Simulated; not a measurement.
# Calculated records

## (KF)1(LiBr)3 [001] superlattice, started as rocksalt type: phonons and vibrational spectra

The structure is tetragonal, space group P4/mmm (No. 123). Conventional cell: a = 3.743 Å, b = 3.743 Å, c = 11.830 Å, α = 90.00°, β = 90.00°, γ = 90.00°. Nearest to Br lie 5 Li at 2.65 to 2.73 Å and 1 K at 3.19 Å. Nearest to Br lie 6 Li at 2.65 to 2.74 Å. Nearest to F lie 4 K at 2.65 Å. Nearest to K lie 4 F at 2.65 Å and 2 Br at 3.19 Å. Nearest to Li lie 5 Br at 2.65 to 2.74 Å. Nearest to Li lie 6 Br at 2.65 to 2.73 Å. Farther neighbours and most contacts between anions are not listed.

| Property | Result |
| --- | --- |
| method | DFT PBEsol, scalar-relativistic, plane waves, PAW |
| program | unnamed code |
| settings of one run | cutoff 420 eV, 8×8×2 k-mesh, fixed occupations |
| cost | 1 run, 2.6 min in all on 8 threads of Arm Neoverse V2, shared host (the runs of this entry) |
| notes | The structure was built from a prototype and need not be the compound’s stable phase. The starting cell was built on a prototype and not taken from a measurement, so the phase need not exist. With the macroscopic field of the longitudinal modes the top of the zone-centre spectrum lies at 364 cm⁻¹, against 253 cm⁻¹ without it. These are harmonic frequencies at zero temperature: anharmonic shifts, linewidths and thermal expansion are left out. |
| space group (within 0.01 Å) | P4/mmm |
| volume per atom | 20.7 Å³ |
| gap on the k-mesh | 4.96 eV |
| highest optical mode at the zone centre (no LO-TO term) | 253 cm⁻¹ |
| top of the zone-centre spectrum with the field | 364 cm⁻¹ |
| lowest optical zone-centre mode | -143 cm⁻¹ |
| mean high-frequency dielectric constant | 2.98 |
| largest Born charge (third of the trace) | -1.30 e |
| imaginary modes at Γ (the only wavevector solved) | yes |

A zone-centre mode is imaginary (142.6i cm⁻¹), so this structure is not a minimum of the energy. Without the field, the optical modes at Γ span -143 to 253 cm⁻¹ (negative means imaginary).

[Hosts, paths, dates, database ids (printed as entryN), source tags and the programs' standing remarks are cut or masked in the printed files.]
